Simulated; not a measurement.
# Calculated records

2H-VS2 monolayer in a perpendicular field. The cell holds 3 atoms: 2 S and 1 V. Its edges and angles: a = 3.172 Å, b = 3.172 Å, c = 20.985 Å, α = 90.0°, β = 90.0°, γ = 120.0°. Vacuum lies along c. The calculation used plane-wave DFT, PBE+U-D4, built-in PAW (and 2 further levels or steps), with cutoff 420 eV, 18×18×1 k-mesh, smearing width 0.05 eV, collinear spin, 1 layers, stack 2H-VS2 monolayer, Hubbard terms V d U_eff 2 eV, starting moments -0.1 1.01 -0.1 μB in one of its runs. The gap without field is 0.661 eV and the ionisation energy, upper face is 6.25 eV. The electron affinity, upper face is 5.59 eV. The equivalent conductor thickness, atoms held is 5.04 Å. The equivalent conductor thickness, atoms relaxed is 5.04 Å. It took 11 runs, 31 min in all on 2 threads of Arm Neoverse V1, shared host (the runs of this entry). The induced dipole equals that of a perfect conductor 5.04 Å thick, while the outer atoms lie 2.99 Å apart; an out-of-plane ε follows only once a thickness t is chosen, by 1 − 1/ε = 5.04 Å / t. The gap stays within 0.01 eV of 0.66 eV over the fields run, up to 0.35 V/Å in size. The run is spin-polarised, with a total moment of 1.00 μB a cell (absolute 1.54). The program's warnings: stability check not made and xc potential rough in thin density. Semilocal functionals give gaps that are too small, and excitons are not included.

```xyz
3
Lattice="3.1716 0.0000 0.0000 -1.5858 2.7467 0.0000 0.0000 0.0000 20.9855" Properties=species:S:1:pos:R:3
S     0.0000    1.8311    9.0000
V     0.0000    0.0000   10.4927
S     0.0000    1.8311   11.9855
```

[Logs are printed without paths, hosts, clocks, repeated set-up lines and the standing remarks that a program may print on its own settings, such as how far it seeks lower states.]

[Hosts, paths, dates, database ids (printed as entryN), source tags and the programs' standing remarks are cut or masked in the printed files.]

[Maps of the electrostatic potential energy from the program leave out the sawtooth potential of an applied field or a dipole correction, so their vacuum need not be flat; planar profiles and work functions include it.]
